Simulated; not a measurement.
MoSeS (2H monolayer (Janus)), computed twice by G0W0.

The cell holds 3 atoms: 1 Mo, 1 S and 1 Se. Cell: a = 3.252 Å, b = 3.252 Å, c = 29.700 Å, α = 90.0°, β = 90.0°, γ = 120.0°. Vacuum lies along c.

```xyz
3
Lattice="3.2516 0.0000 0.0000 -1.6258 2.8160 0.0000 0.0000 0.0000 29.7000" Properties=species:S:1:pos:R:3
Mo    0.0000    1.8773   14.9379
S     1.6258    0.9387   16.4654
Se    1.6258    0.9387   13.2346
```

The structure was relaxed with PBE. The runs that relaxed it are not among those shown. PAW set soft_2, made with PBE.

The first (start PBE, 3×3×1 mesh, 331 empty bands, screening to 66 eV; 1 × NVIDIA H100 80GB HBM3 (shared by 6 runs) with 3 threads of AMD EPYC 7R13 (Zen 3), shared host) gave, on its mesh: starting gap 1.53 eV, G0W0 gap 2.08 eV, mean of 1 + 4πα/V (set by the cell height) 3.65, 18 s.

The second changes mesh from 3×3×1 to 9×9×1. What does it give?

It gave: starting gap 1.55 eV, G0W0 gap 2.26 eV, mean of 1 + 4πα/V (set by the cell height) 3.17, 71 s. The G0W0 gap moves by +0.18 eV, +0.02 eV from the start and +0.16 eV from the correction.

Limits: not at the basis limit; coarse mesh for a sheet; no spin-orbit coupling.

[Paths, hosts, dates, memory and timing lines, banners, echoed tables and standing remarks are left out of the program output.]

[Logs are printed without paths, hosts, clocks, repeated set-up lines and the standing remarks that a program may print on its own settings, such as how far it seeks lower states.]

[Runs of the session that timed out or met a known fault of the program may be left out.]

[Cells called generated may have been cut or substituted from an entry of the Crystallography Open Database or the Materials Project.]

[Hosts, paths, dates, database ids (printed as entryN), source tags and the programs' standing remarks are cut or masked in the printed files.]
